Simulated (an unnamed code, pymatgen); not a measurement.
# Simulating diffraction from LiCo2S2

Aim: the powder lines of LiCo2S2, from the structure by a short script. The structure is made up (other elements in a known structure type) and was relaxed with DFT (PBE) in that symmetry; it need not be stable.

Library: pymatgen 2026.9.24; kinematic powder X-ray diffraction, neutral independent atoms without anomalous dispersion, Lorentz-polarisation factor of an unpolarised beam without monochromator. For the neutron runs: kinematic powder neutron diffraction, constant wavelength, bound coherent scattering lengths of natural elements, Lorentz factor 1/(sin² θ cos θ), nuclear scattering alone.

## Run 1: Cu Kα1 X-rays, λ = 1.54056 Å

Contents of sample.cif:

```cif
data_sample
_cell_length_a 3.66909
_cell_length_b 3.66909
_cell_length_c 10.98969
_cell_angle_alpha 90.0000
_cell_angle_beta 90.0000
_cell_angle_gamma 90.0000
_space_group_name_H-M_alt 'I4/mmm'
_space_group_IT_number 139
loop_
_space_group_symop_operation_xyz
  'x,y,z'
  '-x,-y,-z'
  '-y,x,z'
  'y,-x,-z'
  '-x,-y,z'
  'x,y,-z'
  'y,-x,z'
  '-y,x,-z'
  'x,-y,-z'
  '-x,y,z'
  '-y,-x,-z'
  'y,x,z'
  '-x,y,-z'
  'x,-y,z'
  'y,x,-z'
  '-y,-x,z'
  'x+1/2,y+1/2,z+1/2'
  '-x+1/2,-y+1/2,-z+1/2'
  '-y+1/2,x+1/2,z+1/2'
  'y+1/2,-x+1/2,-z+1/2'
  '-x+1/2,-y+1/2,z+1/2'
  'x+1/2,y+1/2,-z+1/2'
  'y+1/2,-x+1/2,z+1/2'
  '-y+1/2,x+1/2,-z+1/2'
  'x+1/2,-y+1/2,-z+1/2'
  '-x+1/2,y+1/2,z+1/2'
  '-y+1/2,-x+1/2,-z+1/2'
  'y+1/2,x+1/2,z+1/2'
  '-x+1/2,y+1/2,-z+1/2'
  'x+1/2,-y+1/2,z+1/2'
  'y+1/2,x+1/2,-z+1/2'
  '-y+1/2,-x+1/2,z+1/2'
loop_
_atom_site_label
_atom_site_type_symbol
_atom_site_fract_x
_atom_site_fract_y
_atom_site_fract_z
_atom_site_occupancy
  Co1 Co 0.000000 0.500000 0.250000 1
  S1 S 0.000000 0.000000 0.36087 1
  Li1 Li 0.000000 0.000000 0.000000 1
```

File run.py:

```python
from pymatgen.analysis.diffraction.xrd import XRDCalculator
from pymatgen.core import Structure

s = Structure.from_file("sample.cif")
print(s.composition.formula, "|", len(s), "sites | density %.3f g/cm^3" % s.density)
calc = XRDCalculator(wavelength="CuKa1", debye_waller_factors={"Co": 1.54, "S": 1.68, "Li": 2.58})
pat = calc.get_pattern(s, two_theta_range=(0, 85))
from math import pi
print("  2theta        Q        d        I  hkl")
for tt, d, i, hkls in zip(pat.x, pat.d_hkls, pat.y, pat.hkls):
    if i >= 0.5:
        print(f"{tt:8.3f} {2 * pi / d:8.4f} {d:8.4f} {i:8.2f}  " + " ".join("(" + " ".join(map(str, h["hkl"])) + ")x%d" % h["multiplicity"] for h in hkls))
```

```console
$ python run.py
```

```text
Li2 Co4 S4 | 10 sites | density 4.241 g/cm^3
  2theta        Q        d        I  hkl
  16.117   1.1435   5.4948   100.00  (0 0 2)x2
  25.574   1.8054   3.4802    11.04  (1 0 1)x8
  32.564   2.2869   2.7474     4.20  (0 0 4)x2
  34.543   2.4218   2.5944     4.53  (1 1 0)x4
  34.571   2.4237   2.5924    11.84  (1 0 3)x8
  38.335   2.6782   2.3461    31.27  (1 1 2)x8
  48.203   3.3309   1.8863    33.09  (1 1 4)x8
  48.224   3.3323   1.8855     0.70  (1 0 5)x8
  49.653   3.4249   1.8345    17.22  (2 0 0)x4
  49.738   3.4304   1.8316     1.78  (0 0 6)x2
  52.547   3.6108   1.7401    12.91  (2 0 2)x8
  56.672   3.8716   1.6229     1.43  (2 1 1)x16
  60.646   4.1183   1.5257     2.16  (2 0 4)x8
  61.912   4.1958   1.4975     2.86  (2 1 3)x16
  61.967   4.1991   1.4963    10.46  (1 1 6)x8
  64.507   4.3531   1.4434     1.14  (1 0 7)x8
  68.212   4.5739   1.3737     2.17  (0 0 8)x2
  72.853   4.8436   1.2972     3.97  (2 2 0)x4
  72.921   4.8475   1.2962     1.61  (2 0 6)x8
  75.196   4.9767   1.2625     3.24  (2 2 2)x8
  78.763   5.1755   1.2140     0.79  (1 1 8)x8
  82.090   5.3563   1.1730     0.61  (2 2 4)x8
```

It took 1.5 s on 4 threads of Arm Neoverse V1, with other jobs on the host, peak memory 0.17 GiB.

22 lines are printed; the strongest is 002 at 16.12° (d = 5.495 Å).

## Run 2: neutrons of λ = 1.594 Å

run.py:

```python
from pymatgen.analysis.diffraction.neutron import NDCalculator
from pymatgen.core import Structure

s = Structure.from_file("sample.cif")
print(s.composition.formula, "|", len(s), "sites | density %.3f g/cm^3" % s.density)
calc = NDCalculator(wavelength=1.594)
pat = calc.get_pattern(s, two_theta_range=(0, 115))
rows = sorted(zip(pat.y, pat.x, pat.d_hkls, pat.hkls), key=lambda r: -r[0])[:25]
print("the strongest lines\n     I   2theta       d  hkl")
for i, tt, d, hkls in rows:
    print("%6.1f %8.3f %7.4f  " % (i, tt, d) + " ".join("(" + " ".join(map(str, h["hkl"])) + ")x%d" % h["multiplicity"] for h in hkls))
```

```console
$ python run.py
```

```text
Li2 Co4 S4 | 10 sites | density 4.241 g/cm^3
the strongest lines
     I   2theta       d  hkl
 100.0   49.987  1.8863  (1 1 4)x8
  87.3   96.430  1.0689  (3 1 4)x16
  80.9   16.680  5.4948  (0 0 2)x2
  65.5   26.477  3.4802  (1 0 1)x8
  36.1   54.518  1.7401  (2 0 2)x8
  34.9   89.271  1.1344  (2 1 7)x16
  31.8   58.826  1.6229  (2 1 1)x16
  24.5   51.499  1.8345  (2 0 0)x4
  24.1   67.033  1.4434  (1 0 7)x8
  21.8   78.289  1.2625  (2 2 2)x8
  20.1  108.807  0.9802  (3 1 6)x16
  17.5  103.728  1.0133  (3 2 1)x16
  16.4   92.906  1.0996  (2 0 8)x8
  16.1   64.369  1.4963  (1 1 6)x8
  15.9  111.392  0.9648  (3 0 7)x8
  14.0   75.815  1.2972  (2 2 0)x4
  11.2   35.810  2.5924  (1 0 3)x8
  10.3   81.943  1.2155  (3 0 1)x8
   9.5   92.975  1.0990  (0 0 10)x2
   8.4   64.311  1.4975  (2 1 3)x16
   5.8   75.887  1.2962  (2 0 6)x8
   5.4   70.926  1.3737  (0 0 8)x2
   5.2  108.752  0.9805  (3 2 3)x16
   4.6   97.680  1.0586  (2 2 6)x8
   4.3   39.719  2.3461  (1 1 2)x8
```

Run time: 1.4 s on 4 threads of Arm Neoverse V1, on a shared host, peak memory 0.17 GiB.

25 lines are printed; the strongest is 114 at 49.99° (d = 1.886 Å).

**Reading.** The cell of run 1 is tetragonal, I4/mmm. All indices obey h+k+l=2n, so the lattice is body-centred (I). The space group sets no further condition on zones or rows. Absences alone leave I4, I-4, I4/m, I422, I4mm, I-4m2, I-42m and I4/mmm; intensities must choose among them.

[Logs are printed without paths, hosts, clocks, repeated set-up lines and the standing remarks that a program may print on its own settings, such as how far it seeks lower states.]

[A formula made up here can match a known compound.]
